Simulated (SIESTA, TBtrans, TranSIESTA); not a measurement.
# Transport through 7 atomic layers of AlAs(001), As-terminated, between Au(100) leads (relaxed at zero bias, lead layers held), part 2 of 4

Aim: how much does the transmission of 7 atomic layers of AlAs(001), As-terminated, between Au(100) leads (relaxed at zero bias, lead layers held) hang on the level of theory, and what does each level cost? The current runs along the third cell vector; the first and last atoms are layers of the leads.

SIESTA 5.4.2, TranSIESTA 5.4.2 and TBtrans 5.4.2; PBE, numerical atomic orbitals (DZP), PseudoDojo norm-conserving files converted to PSML; other levels are named step by step (the session's first sound run).

So far. Step 2 (Relaxing the channel): The path lists 7 of the run's 8 geometries; the energy of the last one is missing from the table. From the first geometry to the last the energy changes by -0.302 eV. Step 3 (One principal layer of the lead): SIESTA lists orbital radii in bohr. The longest on the lead's atoms, 6.13 bohr, is 3.24 Å, so two such orbitals overlap up to 6.49 Å; the nearest atoms of layers two apart are 10.63 Å apart.

**4. The junction at zero bias**

This step: PBE, numerical atomic orbitals (DZP), PseudoDojo norm-conserving files converted to PSML; open system by non-equilibrium Green functions (TranSIESTA 5.4.2).

System of this step: 7 atomic layers of AlAs(001), As-terminated, between Au(100) leads as built, then relaxed. The cell holds 33 atoms: 26 Au, 4 As and 3 Al. Its edges and angles: a = 4.170 Å, b = 4.170 Å, c = 36.595 Å, α = 90.0°, β = 90.0°, γ = 90.0°. Regions: left electrode layer, 8 atoms (8 Au); scattering region, 17 atoms (10 Au, 4 As and 3 Al); right electrode layer, 8 atoms (8 Au). The structure's axis is c.

Now the junction itself. A periodic cycle gives a start, then the density is found from Green functions with open boundaries, summed on a complex contour that starts below the deepest valence shell.

File DEV.fdf:

```
SystemLabel DEV
NumberOfAtoms 33
NumberOfSpecies 3
%block ChemicalSpeciesLabel
  1 79 Au
  2 33 As
  3 13 Al
%endblock ChemicalSpeciesLabel
LatticeConstant 1.0 Ang
%block LatticeVectors
  4.170000 0.000000 0.000000
  0.000000 4.170000 0.000000
  0.000000 0.000000 36.595226
%endblock LatticeVectors
AtomicCoordinatesFormat Ang
%block AtomicCoordinatesAndAtomicSpecies
  0.000000 0.000000 1.042500 1
  2.085000 2.085000 1.042500 1
  2.085000 0.000000 3.127500 1
  0.000000 2.085000 3.127500 1
  0.000000 0.000000 5.212500 1
  2.085000 2.085000 5.212500 1
  2.085000 0.000000 7.297500 1
  0.000000 2.085000 7.297500 1
  -0.000000 -0.000000 9.342999 1
  2.085000 2.085000 9.322512 1
  2.085000 0.000000 11.267863 1
  -0.000000 2.085000 11.516236 1
  0.000000 -0.000000 13.147071 2
  2.085000 0.000000 14.501297 3
  2.085000 2.085000 15.873901 2
  -0.000000 2.085000 17.254845 3
  -0.000000 0.000000 18.636817 2
  2.085000 -0.000000 20.009375 3
  2.085000 2.085000 21.364842 2
  2.085000 -0.000000 23.241411 1
  -0.000000 2.085000 22.993969 1
  0.000000 -0.000000 25.203987 1
  2.085000 2.085000 25.181250 1
  2.085000 0.000000 27.242297 1
  0.000000 2.085000 27.245717 1
  0.000000 0.000000 29.297726 1
  2.085000 2.085000 29.297726 1
  2.085000 0.000000 31.382726 1
  0.000000 2.085000 31.382726 1
  0.000000 0.000000 33.467726 1
  2.085000 2.085000 33.467726 1
  2.085000 0.000000 35.552726 1
  0.000000 2.085000 35.552726 1
%endblock AtomicCoordinatesAndAtomicSpecies
XC.Functional GGA
XC.Authors PBE
PAO.BasisSize DZP
PAO.EnergyShift 0.01 Ry
PAO.SplitNorm 0.15
Mesh.Cutoff 300 Ry
ElectronicTemperature 300 K
Spin non-polarized
MaxSCFIterations 200
SCF.MustConverge true
SCF.DM.Tolerance 0.002
SCF.H.Tolerance 0.03 eV
TS.SCF.DM.Tolerance 0.0001
TS.SCF.H.Tolerance 2.205e-04 Ry
SCF.Mixer.Method Pulay
SCF.Mixer.Weight 0.05
SCF.Mixer.History 10
WriteMullikenPop 1
%block kgrid.MonkhorstPack
  6 0 0 0.0
  0 6 0 0.0
  0 0 2 0.0
%endblock kgrid.MonkhorstPack
%block TS.Elecs
  Left
  Right
%endblock TS.Elecs
%block TS.Elec.Left
  HS ELEC.TSHS
  DM-init bulk
  chemical-potential Left
  semi-inf-direction -A3
  electrode-position 1
  bulk true
  Eta 0.0001 eV
  Out-of-core true
  tbt.Out-of-core false
%endblock TS.Elec.Left
%block TS.Elec.Right
  HS ELEC.TSHS
  DM-init bulk
  chemical-potential Right
  semi-inf-direction +A3
  electrode-position end -1
  bulk true
  Eta 0.0001 eV
  Out-of-core true
  tbt.Out-of-core false
%endblock TS.Elec.Right
%block TS.ChemPots
  Left
  Right
%endblock TS.ChemPots
%block TS.ChemPot.Left
  mu V/2
  contour.eq
    begin
      C-Left
      T-Left
    end
%endblock TS.ChemPot.Left
%block TS.Contour.C-Left
  part circle
  from -130.0 eV + V/2 to -10 kT + V/2
  points 40
  method g-legendre
%endblock TS.Contour.C-Left
%block TS.Contour.T-Left
  part tail
  from prev to inf
  points 10
  method g-fermi
%endblock TS.Contour.T-Left
%block TS.ChemPot.Right
  mu -V/2
  contour.eq
    begin
      C-Right
      T-Right
    end
%endblock TS.ChemPot.Right
%block TS.Contour.C-Right
  part circle
  from -130.0 eV - V/2 to -10 kT - V/2
  points 40
  method g-legendre
%endblock TS.Contour.C-Right
%block TS.Contour.T-Right
  part tail
  from prev to inf
  points 10
  method g-fermi
%endblock TS.Contour.T-Right
TS.Elecs.Neglect.Principal true
TS.Contours.Eq.Pole 2.5 eV
%block TS.Contours.nEq
  neq
%endblock TS.Contours.nEq
%block TS.Contour.nEq.neq
  part line
  from -|V|/2 - 5 kT to |V|/2 + 5 kT
  delta 0.02 eV
  method mid-rule
%endblock TS.Contour.nEq.neq
Diag.ParallelOverK true
SaveElectrostaticPotential true
DM.UseSaveDM true
SolutionMethod transiesta
TS.Voltage 0 eV
TS.SCF.dQ.Converge false
TS.Contours.nEq.Eta 0.005 eV
```

Command:

```bash
> OMP_NUM_THREADS=1 mpirun -n 4 siesta DEV.fdf > dzp.scf0.out
```

The log of the run:

```text
[set-up: chosen lines alone; mixer, timer, moment and ruler lines and repeats of a warning are left out throughout]
                           *  WELCOME TO SIESTA  *
reinit: Reading from file DEV.fdf
reinit: System Label: DEV
Semicore shell(s) with  8 electrons included in the valence for Au
Semicore shell(s) with 10 electrons included in the valence for As
# WARNING: This information might be incomplete!
siesta: System type = bulk
initatomlists: Number of atoms, orbitals, and projectors:     33   605   776
redata: Spin configuration                          = none
redata: Mesh Cutoff                                 =   300.0000 Ry
redata: Max. number of SCF Iter                     =      200
Total number of electrons:   563.000000
siesta: k-grid: Number of k-points = 46
Electrode: Left has very few k-points in the semi-infinite direction, at least 20 is recommended.
ts: Voltage                                         =    0.0000 Volts
ts: Electronic temperature                          =  300.000000 K
ts: Solution method                                 =    BTD
ts:           >> Electrodes <<
ts: >> Left
ts:   Semi-infinite direction for electrode         = negative wrt. E3
ts:   Chemical shift                                =    0.000000 eV
ts:   Electronic temperature                        =  300.000000 K
ts:   Bulk H, S in electrode region                 =    T
ts: >> Right
ts:   Semi-infinite direction for electrode         = positive wrt. E3
ts:   Chemical shift                                =    0.000000 eV
ts:   Electronic temperature                        =  300.000000 K
ts:   Bulk H, S in electrode region                 =    T
ts:            >> Residual contour <<
ts:    Number of poles                              =   16
ts:          >> Equilibrium contour <<
 Left principal cell is perfect!
 Right principal cell is perfect!
Attempting to read DM, EDM from TSDE file... Failed...
Attempting to read DM from file... Failed...
transiesta: Initialization run using siesta
InitMesh: MESH = 48 x 48 x 384 = 884736
InitMesh: Mesh cutoff (required, used) =   300.000   304.310 Ry
[...]
iscf     Eharris(eV)        E_KS(eV)     FreeEng(eV)     dDmax    Ef(eV) dHmax(eV)
   scf:    1  -111335.879255  -114802.987800  -114803.062443  1.710438 -0.201382469.166552
   scf:    2    16267.927699   -76710.238230   -76710.275098 17.147911 10.423631**********
   scf:    3  -121171.077865  -116251.133537  -116251.177068 17.201028  0.156112168.423195
   scf:    4  -116540.147707  -116488.623123  -116488.648274  0.344505  0.122921 33.156888
   scf:    5  -116481.772971  -116489.361073  -116489.382321  0.099752  0.046897 40.724067
   scf:    6  -116498.688075  -116496.705650  -116496.726864  0.097343 -0.046566 41.545501
   scf:    7  -116556.991807  -116533.197113  -116533.220429  0.417106 -1.462881 28.028726
   scf:    8  -116553.666614  -116546.362219  -116546.391801  0.204857 -1.838043 12.267581
   scf:    9  -116548.937643  -116548.368931  -116548.396804  0.101456 -2.144562  2.705782
   scf:   10  -116548.167707  -116548.361737  -116548.388718  0.031876 -2.244877  6.023291
   scf:   11  -116548.631770  -116548.622035  -116548.649722  0.021538 -2.256120  1.884194
   scf:   12  -116548.598928  -116548.657835  -116548.685386  0.011871 -2.232426  2.231897
   scf:   13  -116548.651649  -116548.677595  -116548.705024  0.007209 -2.248027  0.665565
   scf:   14  -116548.657171  -116548.677089  -116548.705189  0.009885 -2.265203  0.775121
   scf:   15  -116548.670483  -116548.680012  -116548.707943  0.005761 -2.263864  0.985946
   scf:   16  -116548.686129  -116548.686278  -116548.714247  0.004192 -2.269933  0.105203
   scf:   17  -116548.686927  -116548.686775  -116548.714756  0.002593 -2.273373  0.106624
   scf:   18  -116548.686976  -116548.686924  -116548.714901  0.001218 -2.275606  0.025412
SCF Convergence by DM+H criterion
max |DM_out - DM_in|         :     0.0012181215
max |H_out - H_in|      (eV) :     0.0254115429
SCF cycle converged after 18 iterations
[...]
*  WELCOME TO TRANSIESTA  *
[...]
transiesta: Initializing bulk DM in electrodes.
[...]
transiesta: Charge distribution, target =    563.00000
Total charge                  [Q]  :    563.00643
Device                        [D]  :    257.86605
Left                          [E1] :   150.85302
Left                 / device [C1] :     1.13936
Right                         [E2] :   150.85302
Right                / device [C2] :     1.14800
Other                         [O]  :      1.14698
Excess charge                [dQ]  :  6.42760E-03
ts-q:         D        E1        C1        E2        C2         dQ
ts-q:   258.129   150.853     1.441   150.853     1.376  0.798E+00
[...]
iscf     Eharris(eV)        E_KS(eV)     FreeEng(eV)     dDmax    Ef(eV) dHmax(eV)
ts-scf:    1  -136105.874055  -136101.383155  -136101.383155  0.160464 -2.275606  8.651960
ts-q:   258.038   150.853     1.112   150.853     1.255  0.259E+00
ts-scf:    2  -136070.276473  -136089.912531  -136089.912531  0.256730 -2.275606 17.901097
ts-q:   257.581   150.853     1.221   150.853     1.095 -0.251E+00
ts-scf:    3  -136084.674804  -136091.521068  -136091.521068  0.122394 -2.275606  9.022755
ts-q:   257.650   150.853     1.196   150.853     1.220 -0.798E-01
ts-scf:    4  -136095.965013  -136094.423001  -136094.423001  0.077476 -2.275606  4.253938
ts-q:   257.811   150.853     1.233   150.853     1.217  0.115E+00
ts-scf:    5  -136096.657329  -136095.635207  -136095.635207  0.031091 -2.275606  0.830127
ts-q:   257.827   150.853     1.193   150.853     1.184  0.572E-01
ts-scf:    6  -136093.303444  -136094.476242  -136094.476242  0.012440 -2.275606  0.761483
ts-q:   257.835   150.853     1.187   150.853     1.177  0.512E-01
ts-scf:    7  -136094.218553  -136094.351520  -136094.351520  0.007354 -2.275606  0.144996
ts-q:   257.827   150.853     1.162   150.853     1.163  0.524E-02
ts-scf:    8  -136093.197146  -136093.780425  -136093.780425  0.005919 -2.275606  0.455142
ts-q:   257.858   150.853     1.195   150.853     1.181  0.874E-01
ts-scf:    9  -136095.734368  -136094.768546  -136094.768546  0.013140 -2.275606  0.651004
ts-q:   257.806   150.853     1.117   150.853     1.136 -0.880E-01
ts-scf:   10  -136090.223168  -136092.572951  -136092.572951  0.030354 -2.275606  1.789382
ts-q:   257.819   150.853     1.150   150.853     1.155 -0.228E-01
ts-scf:   11  -136094.575271  -136093.580183  -136093.580183  0.010995 -2.275606  0.770138
ts-q:   257.831   150.853     1.160   150.853     1.164  0.798E-02
ts-scf:   12  -136094.498126  -136094.038788  -136094.038788  0.003154 -2.275606  0.506921
ts-q:   257.834   150.853     1.166   150.853     1.166  0.191E-01
ts-scf:   13  -136094.358727  -136094.198758  -136094.198758  0.002260 -2.275606  0.306578
ts-q:   257.835   150.853     1.169   150.853     1.167  0.237E-01
ts-scf:   14  -136094.329974  -136094.264272  -136094.264272  0.000997 -2.275606  0.222347
ts-q:   257.837   150.853     1.176   150.853     1.170  0.363E-01
ts-scf:   15  -136094.635616  -136094.450025  -136094.450025  0.002633 -2.275606  0.010881
ts-q:   257.837   150.853     1.176   150.853     1.170  0.359E-01
ts-scf:   16  -136094.440644  -136094.445348  -136094.445348  0.000086 -2.275606  0.002916
SCF Convergence by DM+H criterion
max |DM_out - DM_in|         :     0.0000864752
max |H_out - H_in|      (eV) :     0.0029157022
     Q(TS) - Q(dev)          :     0.0359238101
SCF cycle converged after 16 iterations
[...]
siesta: E_KS(eV) =          -116548.8216
[...]
Max    1.584003    constrained
[...]
Max    1.584003    constrained
[...]
transiesta: Charge distribution, target =    563.00000
Total charge                  [Q]  :    563.03592
Device                        [D]  :    257.83738
Left                          [E1] :   150.85302
Left                 / device [C1] :     1.17564
Right                         [E2] :   150.85302
Right                / device [C2] :     1.16988
Other                         [O]  :      1.14698
Excess charge                [dQ]  :  3.59238E-02
[...]
siesta: Final energy (eV):
siesta:  Band Struct. =  -18342.682544
siesta:       Kinetic =   38416.912079
siesta:       Hartree =  126928.200134
siesta:         Edftu =       0.000000
siesta:       Eso     =       0.000000
siesta:    Ext. field =       0.000000
siesta:         Exch. =  -19875.843750
siesta:         Corr. =   -1216.366320
siesta:     Bulk bias =       0.000000
siesta:   Exch.-corr. =  -21092.210070
siesta:  Ion-electron = -295564.709580
siesta:       Ion-ion =   34762.985877
siesta:       Ekinion =       0.000000
siesta: D3 dispersion =       0.000000
siesta:         Total = -116548.821560
ts:         E-dN  =       0.000000
ts:     Band Stru =   -8142.245751
ts:       Kinetic =   19950.223527
ts:      Ion-elec = -296643.644816
ts:         Total = -136094.445348
siesta:         Fermi =      -2.275606
[...]
WARNING: BASIS_ENTHALPY and BASIS_HARRIS_ENTHALPY files are deprecated. They will be removed in future releases.
[...]
Job completed
Job completed
```

Elapsed: 6.8 min, on 4 MPI ranks of Arm Neoverse V1, shared host; peak memory 1.4 GiB.

This step gave:

```yaml
orbitals: 605
excess_charge_of_the_open_region: 0.0359 e
```

The open region is not held to a fixed charge; it ends 0.036 electron over neutrality, which can shift levels.

**5. T(E) at 0 V**

This step: PBE, numerical atomic orbitals (DZP), PseudoDojo norm-conserving files converted to PSML; open system by non-equilibrium Green functions (TBtrans 5.4.2).

With the Hamiltonian fixed, the transmission follows on an energy grid along the real axis; no further self-consistency is needed.

File TBT.fdf:

```
TS.Voltage 0 eV
%block TBT.k
  12 0 0 0.0
  0 12 0 0.0
  0 0 1 0.0
%endblock TBT.k
%block TBT.Contour.line
  from -0.62 eV to 0.62 eV
  delta 0.04 eV
  method mid-rule
%endblock TBT.Contour.line
TBT.T.Bulk true
TBT.DOS.Gf true
TBT.T.Eig 0
TBT.Elecs.Eta 0.0001 eV
%include DEV.fdf
```

Command:

```bash
> OMP_NUM_THREADS=1 mpirun -n 4 tbtrans TBT.fdf > dzp.tbt0.out
```

The log of the run:

```text
[set-up: chosen lines alone; mixer, timer, moment and ruler lines and repeats of a warning are left out throughout]
                           *  WELCOME TO TBtrans  *
reinit: Reading from file TBT.fdf
reinit: System Label: DEV
tbt: Number of transport k-points = 74
tbt: Electronic temperature (reference)             =  300.0000 K
tbt: No applied bias
tbt:           >> Electrodes <<
tbt: >> Left
tbt:   Chemical shift                               =    0.000000 eV
tbt:   Electronic temperature                       =  300.000000 K
tbt:   Electrode self-energy imaginary Eta          =  0.1000E-03 eV
tbt: >> Right
tbt:   Chemical shift                               =    0.000000 eV
tbt:   Electronic temperature                       =  300.000000 K
tbt:   Electrode self-energy imaginary Eta          =  0.1000E-03 eV
ts:              >> TBtrans contour <<
 Left principal cell is perfect!
 Right principal cell is perfect!
Region (17): [A]-device
  [ 9 -- 25 ]
  [ 1 -- 8 ]
  [ 9 -- 14 ]
  [ 26 -- 33 ]
  [ 20 -- 25 ]
Region (4): [TRI] device region
tbt: [memory] sum of electrode and sparse: 10.394 MB
tbt: Estimated file size of DEV.TBT.nc: 5.330 MB
[...]
Currents (ensure entire Fermi function window):
Left -> Right, V [V] / I [A]:  0.00000     V /  0.00000     A
Left -> Right, V [V] / P [W]:  0.00000     V /  0.00000     W
```

Wall time 3.8 min (4 MPI ranks); peak memory 0.22 GiB.

Numbers from this step:

| Item | Value |
| --- | --- |
| transmission at the Fermi level | 0.07783 |
| open channels of the lead | 1.923 |
| conductance | 0.08416 G₀ |
| conductance per area | 3.75e13 S/m² |

One spin. Table of transmission by energy, zero at the Fermi level:

energy (eV), transmission and a bar from the least value:
```
   -0.600      0.077 #
   -0.560      0.079 ##
   -0.520      0.080 ###
   -0.480      0.084 ####
   -0.440      0.096 #########
   -0.400      0.114 ##################
   -0.360      0.115 ##################
   -0.320      0.100 ############
   -0.280      0.092 ########
   -0.240      0.090 #######
   -0.200      0.095 #########
   -0.160      0.105 ##############
   -0.120      0.100 ############
   -0.080      0.113 #################
   -0.040      0.091 ########
    0.000      0.078 ##
    0.040      0.074 
    0.080      0.088 ######
    0.120      0.097 ##########
    0.160      0.084 ####
    0.200      0.101 ############
    0.240      0.116 ###################
    0.280      0.141 ##############################
    0.320      0.140 #############################
    0.360      0.116 ###################
    0.400      0.107 ##############
    0.440      0.104 #############
    0.480      0.101 ############
    0.520      0.103 #############
    0.560      0.106 ##############
    0.600      0.110 ################
```

At the mean Fermi level; k in fractions of b1, b2. Transmission by k, the first 40 of 74 rows:

| k1 | k2 | weight | t |
| --- | --- | --- | --- |
| -0.4167 | 0 | 0.01389 | 0.247 |
| -0.3333 | 0 | 0.01389 | 0.2316 |
| -0.25 | 0 | 0.01389 | 0.2115 |
| -0.1667 | 0 | 0.01389 | 0.1637 |
| -0.08333 | 0 | 0.01389 | 0.2176 |
| 0 | 0 | 0.006944 | 0.4153 |
| 0.5 | 0 | 0.006944 | 0.2564 |
| -0.4167 | 0.08333 | 0.01389 | 0.08518 |
| -0.3333 | 0.08333 | 0.01389 | 0.06466 |
| -0.25 | 0.08333 | 0.01389 | 0.05329 |
| -0.1667 | 0.08333 | 0.01389 | 0.1309 |
| -0.08333 | 0.08333 | 0.01389 | 0.2279 |
| 0 | 0.08333 | 0.01389 | 0.2194 |
| 0.08333 | 0.08333 | 0.01389 | 0.2279 |
| 0.1667 | 0.08333 | 0.01389 | 0.1309 |
| 0.25 | 0.08333 | 0.01389 | 0.05329 |
| 0.3333 | 0.08333 | 0.01389 | 0.06466 |
| 0.4167 | 0.08333 | 0.01389 | 0.08518 |
| 0.5 | 0.08333 | 0.01389 | 0.08632 |
| -0.4167 | 0.1667 | 0.01389 | 0.06633 |
| -0.3333 | 0.1667 | 0.01389 | 0.0592 |
| -0.25 | 0.1667 | 0.01389 | 0.02296 |
| -0.1667 | 0.1667 | 0.01389 | 0.005709 |
| -0.08333 | 0.1667 | 0.01389 | 0.1165 |
| 0 | 0.1667 | 0.01389 | 0.1794 |
| 0.08333 | 0.1667 | 0.01389 | 0.1165 |
| 0.1667 | 0.1667 | 0.01389 | 0.005709 |
| 0.25 | 0.1667 | 0.01389 | 0.02296 |
| 0.3333 | 0.1667 | 0.01389 | 0.0592 |
| 0.4167 | 0.1667 | 0.01389 | 0.06633 |
| 0.5 | 0.1667 | 0.01389 | 0.04376 |
| -0.4167 | 0.25 | 0.01389 | 0.0202 |
| -0.3333 | 0.25 | 0.01389 | 0.01514 |
| -0.25 | 0.25 | 0.01389 | 0.005248 |
| -0.1667 | 0.25 | 0.01389 | 0.02428 |
| -0.08333 | 0.25 | 0.01389 | 0.04639 |
| 0 | 0.25 | 0.01389 | 0.1978 |
| 0.08333 | 0.25 | 0.01389 | 0.04639 |
| 0.1667 | 0.25 | 0.01389 | 0.02428 |
| 0.25 | 0.25 | 0.01389 | 0.005248 |

Mulliken DOS an atom, one spin over height of the atomic layer and energy from the Fermi level.

Ten even steps from '0' (0.037 states/eV) to '9' (0.321 states/eV), each cell a mean:
```
322100012233
322100012233
322100012233
433100013334
434100014334
348200028444
349200029434
347100018433
336100015323
336100017433
334100014334
435100015334
447100129534
345100015333
345100015333
345100015433
346100016434
347100016443
347100017433
335100015433
334100014333
334100014333
```
Columns: height of the atomic layer (Å) from 9.33 to 27.2 (not evenly spaced); rows upwards: energy from the Fermi level (eV) from -0.6 to 0.6.

One spin. The open channels of the lead by energy, zero at the Fermi level:

| energy (eV) | open channels of the lead |
| --- | --- |
| -0.600 | 1.70 |
| -0.560 | 1.70 |
| -0.520 | 1.76 |
| -0.480 | 1.76 |
| -0.440 | 1.78 |
| -0.400 | 1.78 |
| -0.360 | 1.78 |
| -0.320 | 1.76 |
| -0.280 | 1.81 |
| -0.240 | 1.81 |
| -0.200 | 1.81 |
| -0.160 | 1.81 |
| -0.120 | 1.87 |
| -0.080 | 1.92 |
| -0.040 | 1.92 |
| 0.000 | 1.92 |
| 0.040 | 1.92 |
| 0.080 | 1.87 |
| 0.120 | 1.87 |
| 0.160 | 1.92 |
| 0.200 | 1.92 |
| 0.240 | 1.92 |
| 0.280 | 1.92 |
| 0.320 | 1.98 |
| 0.360 | 1.98 |
| 0.400 | 1.98 |
| 0.440 | 1.98 |
| 0.480 | 1.92 |
| 0.520 | 1.92 |
| 0.560 | 1.98 |
| 0.600 | 1.98 |

One spin; device region. Density of states, device against energy, zero at the Fermi level; read off at these points:

| energy (eV) | density of states, device (states/eV) |
| --- | --- |
| -0.600 | 1.99 |
| -0.560 | 1.95 |
| -0.480 | 2.06 |
| -0.440 | 2.22 |
| -0.400 | 2.50 |
| -0.360 | 2.36 |
| -0.320 | 2.31 |
| -0.240 | 2.15 |
| -0.200 | 2.12 |
| -0.160 | 2.12 |
| -0.080 | 2.80 |
| -0.040 | 2.22 |
| 0.000 | 2.01 |
| 0.040 | 2.03 |
| 0.080 | 2.21 |
| 0.160 | 1.95 |
| 0.200 | 2.28 |
| 0.240 | 2.30 |
| 0.280 | 2.81 |
| 0.320 | 2.38 |
| 0.360 | 2.08 |
| 0.440 | 1.96 |
| 0.480 | 1.68 |
| 0.560 | 1.71 |
| 0.600 | 1.72 |

The conductance is 0.0842 G0. By hand: With G0 = 2e²/h = 77.48 µS, G = 0.0842 × 77.48 µS = 6.52 µS, a resistance of 153 kΩ a cell. Per area that is a resistance of 0.0267 Ω µm².

(Continued in part 3 of 4.)

[Logs are printed without paths, hosts, clocks, repeated set-up lines and the standing remarks that a program may print on its own settings, such as how far it seeks lower states.]

[Hosts, paths, dates, database ids (printed as entryN), source tags and the programs' standing remarks are cut or masked in the printed files.]

[The hand estimate by Mott's formula is printed only where it lies within 25 % of the full integral.]
